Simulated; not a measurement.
# Rb3Sb (model cell, started as anti-ReO3 type): phonons and vibrational spectra

Aim: the vibrations of Rb3Sb (model cell, started as anti-ReO3 type), their spectra, and whether the structure is stable.

Calculated with an electronic-structure code; DFT PBEsol, scalar-relativistic, plane waves, PAW; PAW set soft_1.

The structure was built from a prototype and need not be the compound's stable phase.

### 1. The starting structure

Symmetry: Pm-3m, No. 221, cubic system. The conventional cell has a = 6.786 Å, b = 6.786 Å, c = 6.786 Å, α = 90.00°, β = 90.00°, γ = 90.00°. Sb has 6 Rb at 3.39 Å nearest. Nearest to Rb lie 2 Sb at 3.39 Å. Farther neighbours are not listed.

### 2. Bringing the structure to rest

Harmonic phonons are second derivatives at a point where the forces vanish, and they are wanted at zero stress, so atoms and cell are relaxed first.

Input file input.yaml:

```yaml
crystal:
  lattice:
    - [6.786, 0.0, 0.0]
    - [0.0, 6.786, 0.0]
    - [0.0, 0.0, 6.786]
  atoms:
    - { symbol: Sb, position: [0.0, 0.0, 0.0] }
    - { symbol: Rb, position: [0.5, 0.0, 0.0] }
    - { symbol: Rb, position: [0.0, 0.5, 0.0] }
    - { symbol: Rb, position: [0.0, 0.0, 0.5] }
kpoints:
  mp_grid: { grid: [6, 6, 6] }
hamiltonian:
  xc: pbesol
  pseudopotentials: { kind: paw, paw: { folder: soft_1 }, xc_functional: pbe }
scf:
  occupations: { method: gaussian, width: 0.1 }
output:
  forces: true
  stress: true
  eigenvalues: true
  write_density: true
  write_potential: true
  elf: true
  volumetric_format: npy
relax:
  adjacent_minimum: "off"
  f_tol: 0.005
  max_steps: 80
  cell: { stress_tol: 0.05 }
```

Command:

```bash
$ dft run input.yaml --threads 4 --pin off --max-ram 10240MiB --backend cpu --events-out ev --progress --plain --runs-dir out
```

Numbers of over 12 decimals in the logs are rounded to 6 here.

Log:

```text
Engine: dft, aarch64-unknown-linux-gnu
Pseudopotentials: kind: paw
Pseudopotential: Sb, paw, valence charge 15, recommended cutoff 420 eV (normal), soft_1/Sb.paw
Pseudopotential: Rb, paw, valence charge 9, recommended cutoff 420 eV (normal), soft_1/Rb.paw
Functional definition: PBEsol
  exchange = pbesol_x
  correlation = pbesol_c
Crystal: 4 atoms, lattice volume = 312.494 Å³
Basis set: ecut = 420 eV, 6043 PW (Γ), exchange–correlation on 96×96×96 points (8 copies of the dense FFT grid, shifted against one another)
Bands: 26, of which v1, the nominal top of the filled ones, is band 21 counted from 1 (20 counted from 0)
Symmetry: 48 space group operations
Space group: Pm-3m (ITA 221), of the structure as read, at distance tolerance 6.8e-5 Å
k-points: 20 of 216
Non-local potential: Sb, projectors of the file, l = 0: 2, l = 1: 2, l = 2: 2, l = 3: 1
Non-local potential: Rb, projectors of the file, l = 0: 3, l = 1: 2, l = 2: 2
PAW form: soft (Blöchl's): semilocal exchange-correlation on the pseudo side does not see the compensation charge
PAW frozen core: Sb, regenerated for the run's functional, and the local potential with it (the file was generated under x = pbe(κ = 0.804, μ = 0.219515), c = pbe(β = 0.066725))
PAW frozen core: Rb, regenerated for the run's functional, and the local potential with it (the file was generated under x = pbe(κ = 0.804, μ = 0.219515), c = pbe(β = 0.066725))
PAW one-centre angular grid: Sb, 590 points (default); XC on 64 Gauss nodes
PAW one-centre angular grid: Rb, 110 points (default); XC on 64 Gauss nodes
Initial density: superposition of atomic densities (chi_scale 0.1, normalization cell, long waves kept (reshape's long-wave potential 0.01 eV rms))
Initial wavefunctions: pseudopotential atomic-orbital guess
Functional: x = pbesol(κ = 0.804, μ = 0.123457), c = pbesol(β = 0.046)
SCF iter   1: F=—  HF=-16060.802248 eV  |F-HF|=—  |Δ(HF+E_count)|=         —  Δρ=2.03e-2  dr2=2.37e0  ethr=3.10e-3  ⟨swp⟩=7.7  Hψ=2861  notcnv=0
preconditioner: auto → Resta (q_TF=auto, 1.953 Å⁻¹)  ε∞=4.4  [insulator: Δε(μ)=0.197 eV  Ē_g=2.772 eV  σ=0.100 eV  W_gap=0.83  n_scr=32 (ndim 8)  ℏωp=5.1 eV  f_vac=0.156  D(μ)=0.50/eV (n_scr^D=0)  ε∞_Penn≈4.4]
SCF iter   2: F=—  HF=-16060.080111 eV  |F-HF|=—  |Δ(HF+E_count)|=   7.22e-1  Δρ=9.16e-3  dr2=8.68e-1  ethr=3.10e-3  ⟨swp⟩=2.7  Hψ=1150  notcnv=0  defer=13
SCF iter   3: F=—  HF=-16059.841076 eV  |F-HF|=—  |Δ(HF+E_count)|=   2.39e-1  Δρ=3.13e-3  dr2=1.08e-1  ethr=2.07e-3  ⟨swp⟩=3.0  Hψ=686  notcnv=0  defer=15
SCF iter   4: F=—  HF=-16059.824132 eV  |F-HF|=—  |Δ(HF+E_count)|=   1.69e-2  Δρ=1.04e-3  dr2=1.82e-2  ethr=2.56e-4  ⟨swp⟩=2.9  Hψ=1024  notcnv=0  defer=14
SCF iter   5: F=—  HF=-16059.828771 eV  |F-HF|=—  |Δ(HF+E_count)|=   4.64e-3  Δρ=4.08e-4  dr2=1.70e-3  ethr=4.32e-5  ⟨swp⟩=2.0  Hψ=580  notcnv=0  defer=14
SCF iter   6: F=—  HF=-16059.830901 eV  |F-HF|=—  |Δ(HF+E_count)|=   2.13e-3  Δρ=1.25e-4  dr2=2.00e-4  ethr=4.04e-6  ⟨swp⟩=3.0  Hψ=878  notcnv=0  defer=14
SCF iter   7: F=—  HF=-16059.831256 eV  |F-HF|=—  |Δ(HF+E_count)|=   3.55e-4  Δρ=4.67e-5  dr2=2.23e-5  ethr=4.76e-7  ⟨swp⟩=3.2  Hψ=889  notcnv=0  defer=14
SCF iter   8: F=—  HF=-16059.831284 eV  |F-HF|=—  |Δ(HF+E_count)|=   2.80e-5  Δρ=1.55e-5  dr2=3.38e-6  ethr=5.31e-8  ⟨swp⟩=2.4  Hψ=794  notcnv=0  defer=14
SCF iter   9: F=-16059.831292 eV  HF=-16059.831291 eV  |F-HF|=2.94e-7  |Δ(HF+E_count)|=   7.36e-6  Δρ=3.29e-6  dr2=6.31e-8  ethr=2.38e-10  ⟨swp⟩=15.4  Hψ=4920  notcnv=0
SCF 1 converged in 9 iterations: F = -16059.831292 eV  dr2 = 6.31e-8
  greatest PAW one-centre occupation: 0.995 electrons in one spin orbital (limit 2), on the Sb atom at site 0 (counted from 0), in its partial waves of l = 2
relax step   1: F+E_penalty+E_count = -16059.83129156 eV  Δ(F+E_penalty+E_count) = +0.000e0 eV  max|allowed force component| = 6.619e-30 eV/Å  Δτ_max = 0.0000 Å  P = +1.107 GPa  Ω = 312.494 Å³  (9 SCF iters, dr2 threshold 1.00e-7 eV, accepted)
Crystal: 4 atoms, lattice volume = 328.535 Å³
Basis set: ecut = 420 eV, 6403 PW (Γ), exchange–correlation on 96×96×96 points (8 copies of the dense FFT grid, shifted against one another)
Initial density: handed on by an earlier stage of this run
Initial wavefunctions: those handed on with the density
iter 1 solved again at ethr=6.54e-6 eV; its pass at ethr=3.10e-3 eV (dr2=2.75e-3 eV) is discarded
SCF iter   1: F=—  HF=-16059.917068 eV  |F-HF|=—  |Δ(HF+E_count)|=         —  Δρ=5.54e-4  dr2=2.82e-3  ethr=6.54e-6  ⟨swp⟩=2.5  Hψ=3217  notcnv=0
preconditioner: auto → Resta (q_TF=auto, 1.936 Å⁻¹)  ε∞=1.9  [insulator: Δε(μ)=0.201 eV  Ē_g=10.908 eV  σ=0.100 eV  W_gap=0.52  n_scr=32 (ndim 8)  ℏωp=10.4 eV  f_vac=0.404  D(μ)=1.37/eV (n_scr^D=0)  ε∞_Penn≈1.9]
SCF iter   2: F=—  HF=-16059.917320 eV  |F-HF|=—  |Δ(HF+E_count)|=   2.52e-4  Δρ=3.10e-4  dr2=1.18e-3  ethr=6.54e-6  ⟨swp⟩=1.4  Hψ=530  notcnv=0
SCF iter   3: F=—  HF=-16059.917611 eV  |F-HF|=—  |Δ(HF+E_count)|=   2.91e-4  Δρ=1.45e-4  dr2=2.56e-4  ethr=2.82e-6  ⟨swp⟩=3.0  Hψ=793  notcnv=0
SCF iter   4: F=—  HF=-16059.917543 eV  |F-HF|=—  |Δ(HF+E_count)|=   6.77e-5  Δρ=4.60e-5  dr2=3.54e-5  ethr=6.11e-7  ⟨swp⟩=2.0  Hψ=602  notcnv=0
SCF iter   5: F=—  HF=-16059.917573 eV  |F-HF|=—  |Δ(HF+E_count)|=   2.98e-5  Δρ=1.38e-5  dr2=3.31e-6  ethr=8.42e-8  ⟨swp⟩=2.0  Hψ=584  notcnv=0
SCF iter   6: F=-16059.917580 eV  HF=-16059.917580 eV  |F-HF|=2.57e-7  |Δ(HF+E_count)|=   6.63e-6  Δρ=3.80e-6  dr2=1.14e-7  ethr=9.52e-10  ⟨swp⟩=12.3  Hψ=4878  notcnv=0
SCF 2 converged in 6 iterations: F = -16059.917580 eV  dr2 = 1.14e-7
relax step   2: F+E_penalty+E_count = -16059.91758017 eV  Δ(F+E_penalty+E_count) = -8.629e-2 eV  max|allowed force component| = 1.173e-30 eV/Å  Δτ_max = 0.0000 Å  P = +0.639 GPa  Ω = 328.535 Å³  energy of the carried Pulay correction = -1.549e-4 eV  (6 SCF iters, dr2 threshold 4.00e-7 eV, accepted)
Crystal: 4 atoms, lattice volume = 353.255 Å³
Basis set: ecut = 420 eV, 6931 PW (Γ), exchange–correlation on 96×96×96 points (8 copies of the dense FFT grid, shifted against one another)
iter 1 solved again at ethr=1.27e-5 eV; its pass at ethr=3.10e-3 eV (dr2=5.34e-3 eV) is discarded
SCF iter   1: F=—  HF=-16059.969704 eV  |F-HF|=—  |Δ(HF+E_count)|=         —  Δρ=7.86e-4  dr2=5.39e-3  ethr=1.27e-5  ⟨swp⟩=1.2  Hψ=3181  notcnv=0
preconditioner: auto → Resta (q_TF=auto, 1.913 Å⁻¹)  ε∞=1.8  [insulator: Δε(μ)=0.125 eV  Ē_g=10.936 eV  σ=0.100 eV  W_gap=0.59  n_scr=32 (ndim 8)  ℏωp=10.1 eV  f_vac=0.420  D(μ)=1.07/eV (n_scr^D=0)  ε∞_Penn≈1.8]
SCF iter   2: F=—  HF=-16059.971009 eV  |F-HF|=—  |Δ(HF+E_count)|=   1.31e-3  Δρ=4.43e-4  dr2=3.12e-3  ethr=1.27e-5  ⟨swp⟩=2.0  Hψ=602  notcnv=0
SCF iter   3: F=—  HF=-16059.971769 eV  |F-HF|=—  |Δ(HF+E_count)|=   7.60e-4  Δρ=2.28e-4  dr2=5.78e-4  ethr=7.43e-6  ⟨swp⟩=2.0  Hψ=583  notcnv=0
SCF iter   4: F=—  HF=-16059.972055 eV  |F-HF|=—  |Δ(HF+E_count)|=   2.86e-4  Δρ=5.22e-5  dr2=5.11e-5  ethr=1.38e-6  ⟨swp⟩=2.0  Hψ=617  notcnv=0
SCF iter   5: F=—  HF=-16059.972099 eV  |F-HF|=—  |Δ(HF+E_count)|=   4.40e-5  Δρ=1.92e-5  dr2=3.39e-6  ethr=1.22e-7  ⟨swp⟩=2.1  Hψ=799  notcnv=0
SCF iter   6: F=-16059.972110 eV  HF=-16059.972109 eV  |F-HF|=5.26e-7  |Δ(HF+E_count)|=   1.02e-5  Δρ=6.34e-6  dr2=2.94e-7  ethr=9.52e-10  ⟨swp⟩=13.1  Hψ=5200  notcnv=0
SCF 3 converged in 6 iterations: F = -16059.972110 eV  dr2 = 2.94e-7
relax step   3: F+E_penalty+E_count = -16059.97211001 eV  Δ(F+E_penalty+E_count) = -5.453e-2 eV  max|allowed force component| = 6.640e-30 eV/Å  Δτ_max = 0.0000 Å  P = +0.103 GPa  Ω = 353.255 Å³  energy of the carried Pulay correction = -3.790e-4 eV  (6 SCF iters, dr2 threshold 4.00e-7 eV, accepted)
[...]
relax step   4: F+E_penalty+E_count = -16059.97396267 eV  Δ(F+E_penalty+E_count) = -1.853e-3 eV  max|allowed force component| = 7.504e-30 eV/Å  Δτ_max = 0.0000 Å  P = -0.003 GPa  Ω = 359.403 Å³  energy of the carried Pulay correction = -4.322e-4 eV  (6 SCF iters, dr2 threshold 2.66e-8 eV, accepted)
Initial wavefunctions: pseudopotential atomic-orbital guess (no wavefunctions were taken with the density)
iter 1 solved again at ethr=3.77e-7 eV; its pass at ethr=3.10e-3 eV (dr2=1.58e-4 eV) is discarded
SCF iter   1: F=—  HF=-16059.973865 eV  |F-HF|=—  |Δ(HF+E_count)|=         —  Δρ=5.42e-5  dr2=7.03e-6  ethr=3.77e-7  ⟨swp⟩=4.1  Hψ=4192  notcnv=0
preconditioner: auto → Resta (q_TF=auto, 1.908 Å⁻¹)  ε∞=1.8  [insulator: Δε(μ)=0.119 eV  Ē_g=10.929 eV  σ=0.100 eV  W_gap=0.56  n_scr=32 (ndim 8)  ℏωp=10.0 eV  f_vac=0.411  D(μ)=1.14/eV (n_scr^D=0)  ε∞_Penn≈1.8]
SCF iter   2: F=—  HF=-16059.974255 eV  |F-HF|=—  |Δ(HF+E_count)|=   3.90e-4  Δρ=3.01e-5  dr2=4.37e-6  ethr=1.67e-8  ⟨swp⟩=2.6  Hψ=874  notcnv=0
SCF iter   3: F=—  HF=-16059.974303 eV  |F-HF|=—  |Δ(HF+E_count)|=   4.83e-5  Δρ=1.92e-5  dr2=4.64e-7  ethr=1.04e-8  ⟨swp⟩=2.0  Hψ=601  notcnv=0
SCF iter   4: F=—  HF=-16059.974494 eV  |F-HF|=—  |Δ(HF+E_count)|=   1.90e-4  Δρ=4.63e-6  dr2=8.39e-8  ethr=1.10e-9  ⟨swp⟩=2.6  Hψ=600  notcnv=0
SCF iter   5: F=—  HF=-16059.974496 eV  |F-HF|=—  |Δ(HF+E_count)|=   1.99e-6  Δρ=8.11e-7  dr2=9.14e-9  ethr=2.00e-10  ⟨swp⟩=2.2  Hψ=606  notcnv=0
SCF iter   6: F=—  HF=-16059.974496 eV  |F-HF|=—  |Δ(HF+E_count)|=   2.63e-8  Δρ=5.18e-7  dr2=8.87e-9  ethr=2.18e-11  ⟨swp⟩=2.1  Hψ=886  notcnv=0
SCF iter   7: F=—  HF=-16059.974496 eV  |F-HF|=—  |Δ(HF+E_count)|=   4.73e-9  Δρ=1.15e-7  dr2=3.82e-10  ethr=2.11e-11  ⟨swp⟩=2.1  Hψ=585  notcnv=0
SCF iter   8: F=—  HF=-16059.974496 eV  |F-HF|=—  |Δ(HF+E_count)|=  6.91e-11  Δρ=4.48e-8  dr2=4.78e-11  ethr=1.00e-12  ⟨swp⟩=2.0  Hψ=583  notcnv=0
SCF iter   9: F=-16059.974496 eV  HF=-16059.974496 eV  |F-HF|=7.28e-12  |Δ(HF+E_count)|=  1.09e-11  Δρ=9.22e-9  dr2=4.24e-13  ethr=1.00e-12  ⟨swp⟩=7.3  Hψ=2711  notcnv=0
SCF 5 converged in 9 iterations: F = -16059.974496 eV  dr2 = 4.24e-13
relax step   5: F+E_penalty+E_count = -16059.97449564 eV  Δ(F+E_penalty+E_count) = -5.330e-4 eV  max|allowed force component| = 3.595e-30 eV/Å  Δτ_max = 0.0000 Å  P = -0.002 GPa  Ω = 359.403 Å³  stress off target by 1.50e-3 GPa  SCF on the basis re-selected at this cell (its energy is not comparable with the rows above)  (9 SCF iters)
basis re-selected at this cell: Δ(F+E_penalty+E_count) = -5.330e-4 eV, ΔP = +0.001 GPa vs the last step (what re-selecting the basis moved, of the pressure what is left beyond the Pulay correction that the steps carried, after the strain that the cell walked since its last selection, with what the two solves' SCF thresholds leave and, on support functions, any second-order correction that the steps lacked; it is no m [...]
SCF converged after 9 iterations
Free energy (F): -16059.974496 eV
Harris-Foulkes:  -16059.974496 eV  (|F-HF|=7.28e-12)
Internal energy: -16059.968711 eV  (E = F + TS)
E sigma→0 (E₀):  -16059.971603 eV
Entropy (-TS):   -0.005784 eV (-1.446 meV/atom)
Fermi energy:    1.478914 eV
--- Per-component energies (eV) ---
  E_band       = -613.495360
  E_kinetic    = 704.467040
  E_local      = -5402.326131  (includes V_loc(G=0)·N_el)
  E_nonlocal   = 960.412630
  E_hartree    = 2041.115465
  E_xc         = -463.881462
  E_vxc        = -473.150791  (∫ρ·V_xc dr)
  E_paw        = -12190.424119  (= ΣΔE_a)
  E_vpaw       = -485.129085  (= ΣTr[D̂ρ^β])
  E_aug_tail   = 0.000078  (compensation charges beyond the density's cutoff)
  E_ewald      = -1710.035081
  E_core_change = 0.702869  (= ΣΔE_core)
  E_smearing   = -0.005784  (= −TS)
  E_closure    = -0.000000  (closes the sum)
  Σ components = -16059.974496   (vs F -16059.974496, Δ=0.00e0)
--- Forces (eV/Å), atoms counted from 1 ---
  atom   1  Sb     0.00000000    -0.00000000    -0.00000000
  atom   2  Rb    -0.00000000    -0.00000000    -0.00000000
  atom   3  Rb    -0.00000000    -0.00000000     0.00000000
  atom   4  Rb     0.00000000     0.00000000     0.00000000
  max |Σ_I F_I| component: 4.55e-30 eV/Å
--- Stress (GPa, compression-positive) ---
       -0.001503       0.000000      -0.000000
       -0.000000      -0.001503       0.000000
       -0.000000       0.000000      -0.001503
  P = ⅓ Tr σ = -0.0015 GPa (-0.015 kbar)
--- Band table (eV; the first three rows and the last of 20) ---
  k-point 0: bands = [... 17 lower, -6.0636, 1.1762, 1.3901, 1.3901, 1.3901, 3.3519, 3.3519, 4.1965, ... 1 higher]
  k-point 1: bands = [... 17 lower, -6.0322, 0.9598, 1.3763, 1.3763, 1.5070, 3.2818, 3.4628, 4.0896, ... 1 higher]
  k-point 2: bands = [... 17 lower, -5.9680, 0.6197, 1.3492, 1.3492, 1.7860, 2.8622, 3.7755, 3.9578, ... 1 higher]
  k-point 19: bands = [... 17 lower, -5.6847, 0.5058, 0.5058, 0.5058, 2.9375, 3.1904, 3.1904, 3.1904, ... 1 higher]
--- Relaxed structure (4 steps of the walk, 4 accepted, 1 SCFs on fresh bases) ---
  F+E_penalty+E_count = -16059.97449564 eV   max|allowed force component| = 3.595e-30 eV/Å   (the final SCF, on the basis selected at the relaxed cell)
  cell:  # Å, volume = 359.4028 Å³
    - [7.109851, 0, 0]
    - [0, 7.109851, 0]
    - [0, 0.0, 7.109851]
  atoms:
    - { symbol: Sb, position: [0, 0, 0] }
    - { symbol: Rb, position: [0.5, 0, 0] }
    - { symbol: Rb, position: [0, 0.5, 0] }
    - { symbol: Rb, position: [0, 0, 0.5] }
```

It took 17 s on 4 threads of Arm Neoverse V1, shared host; peak memory 0.68 GiB.

The steps of the relaxation:

| step | energy less that of the first step (eV) | largest force component (eV/Å) | pressure (GPa) | volume (Å³) |
| --- | --- | --- | --- | --- |
| 1 | 0.0000 | 0.0000 | 1.11 | 312.49 |
| 2 | -0.0863 | 0.0000 | 0.64 | 328.54 |
| 3 | -0.1408 | 0.0000 | 0.10 | 353.25 |
| 4 | -0.1427 | 0.0000 | 0.00 | 359.40 |
| 5* | -0.1432 | 0.0000 | 0.00 | 359.40 |

Relaxation steps marked * repeat the geometry before them on a plane-wave basis chosen anew for their cell, so energy and pressure can jump there.

Forces are held to the 48 operations that the run works with; a distortion that breaks them can't arise in this run.

| conventional cell, symmetrised | before | after | change |
| --- | --- | --- | --- |
| a (Å) | 6.786 | 7.110 | +4.8 % |
| b (Å) | 6.786 | 7.110 | +4.8 % |
| c (Å) | 6.786 | 7.110 | +4.8 % |
| volume (Å³/atom) | 78.12 | 89.85 | +15.0 % |

Final coordinates:

```xyz
4
Lattice="7.1099 0.0000 0.0000 0.0000 7.1099 0.0000 0.0000 0.0000 7.1099" Properties=species:S:1:pos:R:3 pbc="T T T"
Sb    0.0000    0.0000    0.0000
Rb    3.5549    0.0000    0.0000
Rb    0.0000    3.5549    0.0000
Rb    0.0000    0.0000    3.5549
```

Numbers from this step:

| Quantity | Value |
| --- | --- |
| pressure | -0.001503 GPa |
| volume per atom | 89.85 Å³ |
| gap on the k-mesh | 0 eV |

ELF in the ac plane at fractional y = 0.000, with atoms of Sb and Rb within 0.2 Å of it. It is the smooth field of the valence electrons, not physical close to the nuclei.

Ten even steps from '_' (0.01) to '@' (0.85), each cell a mean:
```
__..==****..::%%@@**--%%@@++..==##++::__
::--++####::..**@@@@@@@@%%--__==##**==::
++++##%%##::__--##@@@@%%++..__++####**++
**########--____--++**==..__..++########
======++++--..____....______::==++++====
..____....::..______________..::..____..
**++::____________________________..--++
@@@@##==________________________..++%%@@
**@@@@##::______________________==%%@@%%
__**@@%%--____________________..**@@@@--
--%%@@%%--____________________..++@@@@**
@@@@@@++..______________________--##@@@@
%%##++..__________________________--**%%
::....____....______________....____..::
....::::----..______________::----::::..
****####**--____..----::____..++######**
****##%%##::__..++%%%%##==__..++##%%##**
--==**####::..++@@@@@@@@##::__==####++==
__::==****....##@@%%**@@@@++__==##++--..
____--****..::%%@@--__**@@**..==**++::__
```
Columns run along a (7.1 Å), rows up along c (7.1 Å). Atoms in or near the plane, at fractional coordinates: Sb at (0.00, 0.00), Rb at (0.50, 0.00), Rb at (0.00, 0.50).

Electrostatic potential energy in the ac plane at fractional y = 0.000, with atoms of Sb and Rb within 0.2 Å of it. With pseudopotentials it is smooth inside the atoms' cores, unlike the true potential.

Ten even steps from '0' (-117 eV) to '9' (5 eV), each cell a mean:
```
66799998500279999866
67899999854689999976
88999999988899999998
99999999999999999999
99999999999999999999
99999999999999999999
99999999999999999999
78999999999999999987
14899999999999999862
01799999999999999840
02799999999999999850
46899999999999999985
89999999999999999998
99999999999999999999
99999999999999999999
99999999999999999999
99999999999999999999
77999999877899999987
66799999621489999876
66799998400179999866
```
Columns run along a (7.1 Å; values clipped at the 3rd and 97th percentile), rows up along c (7.1 Å). Atoms in or near the plane, at fractional coordinates: Sb at (0.00, 0.00), Rb at (0.50, 0.00), Rb at (0.00, 0.50).

Valence density in the ac plane at fractional y = 0.000, with atoms of Sb and Rb within 0.2 Å of it. It is the smooth field of the valence electrons, not physical close to the nuclei.

Ten steps, logarithmic in the rise over the least value, from '0' (0 e/Å³) to '9' (14 e/Å³), each cell a mean:
```
97521113555542112368
65321012455531011246
33211001233320001123
21110000011100000112
11000000000000000011
11000000000000000001
22100000000000000012
44210000000000000234
55420000000000001355
55520000000000001355
55420000000000001355
55310000000000000245
33200000000000000123
11000000000000000011
10000000000000000001
11100000000000000111
22110000122210001122
54211002345421001235
87421013555542111357
98521113555542112369
```
Columns run along a (7.1 Å), rows up along c (7.1 Å). Atoms in or near the plane, at fractional coordinates: Sb at (0.00, 0.00), Rb at (0.50, 0.00), Rb at (0.00, 0.50).

In this step the volume went from 78.12 to 89.85 Å³/atom.

### 3. Relaxation

The relaxation is repeated from its end on the same settings, as a check that it has come to rest.

input.yaml, the sections that differ from step 2:

```yaml
crystal:
  lattice:
    - [7.1098510963, 0.0, 0.0]
    - [0.0, 7.1098510963, 0.0]
    - [0.0, 0.0, 7.1098510963]
  atoms:
    - { symbol: Sb, position: [0.0, 0.0, 0.0] }
    - { symbol: Rb, position: [0.5, 0.0, 0.0] }
    - { symbol: Rb, position: [0.0, 0.5, 0.0] }
    - { symbol: Rb, position: [0.0, 0.0, 0.5] }
output:
  forces: true
  stress: true
  eigenvalues: true
# kpoints, hamiltonian, scf, relax: as in step 2
```

Log:

```text
[...]
Crystal: 4 atoms, lattice volume = 359.403 Å³
Basis set: ecut = 420 eV, 7075 PW (Γ), exchange–correlation on 96×96×96 points (8 copies of the dense FFT grid, shifted against one another)
Bands: 26, of which v1, the nominal top of the filled ones, is band 21 counted from 1 (20 counted from 0)
Symmetry: 48 space group operations
[...]
k-points: 20 of 216
[...]
--- Relaxed structure (1 steps of the walk, 1 accepted, 1 SCFs on fresh bases) ---
[...]
cell:  # Å, volume = 359.4028 Å³
    - [7.1098510963, 0.0, 0.0]
    - [0.0, 7.1098510963, 0.0]
    - [0.0, 0.0, 7.1098510963]
  atoms:
    - { symbol: Sb, position: [0.0, 0.0, 0.0] }
    - { symbol: Rb, position: [0.5, 0.0, 0.0] }
    - { symbol: Rb, position: [0.0, 0.5, 0.0] }
    - { symbol: Rb, position: [0.0, 0.0, 0.5] }
[key lines of the parts left out:]
SCF converged after 7 iterations
Free energy (F): -16059.974496 eV
Fermi energy:    1.478915 eV
P = ⅓ Tr σ = -0.0015 GPa (-0.015 kbar)
```

Wall time 7.2 s (4 threads); peak memory 0.68 GiB.

Little changed from the start: no atom moved by 0.005 Å and no cell edge by 0.1 %.

In this step the volume went from 89.85 to 89.85 Å³/atom.

[end of part 1 of 2]

[Logs are printed without paths, hosts, clocks, repeated set-up lines and the standing remarks that a program may print on its own settings, such as how far it seeks lower states.]

[Hosts, paths, dates, database ids (printed as entryN), source tags and the programs' standing remarks are cut or masked in the printed files.]
